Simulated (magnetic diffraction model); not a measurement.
# LaDy₄Cu₂₄: what an assumed order does to the neutron pattern

Space group I-43m (no. 217), a = 9.5340 Å.

```csv
site,atom,x,y,z
8c,Dy,0.6897,0.3103,0.3103
2a,La,0,0,0
24g,Cu,0.9080,0.0920,0.2862
24g,Cu,0.3606,0.9662,0.3606
```

This is a made-up structure (elements placed in a structure type, unrelaxed), so the numbers test the method and describe no known phase.

Only Dy is taken to order (form factors of Dy3+); orders and moment sizes are assumed, and not adapted to the symmetry. Radiation: neutrons of λ = 4.2 Å (absorption by Dy left out), 8° to 90°; isotropic B of 0.2 Å² (Dy), 0.29 Å² (La) and 0.34 Å² (Cu). Simulated constant-wavelength pattern: nuclear and magnetic terms add, the magnetic one as |2.695 fm × Σ f S⊥ exp(2πi Q·r) exp(−B s²)|², summed over all Q at one angle with the factor 1/(sin²θ cos θ). For collinear order S is the moment m, which repeats by lattice and centring translations R with the sign exp(−2πi k·R). Free-ion form factors, Sears's scattering lengths of 1992, no absorption; a label names one of the reflections at its angle. The strongest nuclear line in the range is 100, and lines under 0.2 are left out.

Assume the order k = (0 0 1), collinear moments along [001], 9.6 μB on Dy; signs + at (0.6897, 0.3103, 0.3103), + at (0.3103, 0.6897, 0.3103), + at (0.1897, 0.1897, 0.1897), + at (0.3103, 0.3103, 0.6897).

Q: Where does magnetic intensity appear, and how strong is it?

```
2θ (°)    index  nuclear  magnetic
 25.45  (1 0 0)      0.0     787.1
 36.30  (1 1 0)      1.0       0.0
 44.85  (1 1 1)      0.0     350.5
 52.27  (2 0 0)     87.5       0.0
 59.01  (2 1 0)      0.0     636.7
 65.30  (2 1 1)    100.0       0.0
 77.07  (2 2 0)     42.9       0.0
 82.72  (3 0 0)      0.0     463.7
 88.30  (3 1 0)     15.9       0.0
```

The strongest magnetic line in the range is (1 0 0) at 25.45° (787.1). On top of the Lorentz factor, which all lines share, magnetic lines fade with angle because f falls: for Dy3+ it is 0.96, 0.84, 0.69 and 0.41 at sin θ/λ = 0.1, 0.2, 0.3 and 0.5 Å⁻¹, while nuclear lengths stay constant. The order has no net moment.

[Logs are printed without paths, hosts, clocks, repeated set-up lines and the standing remarks that a program may print on its own settings, such as how far it seeks lower states.]
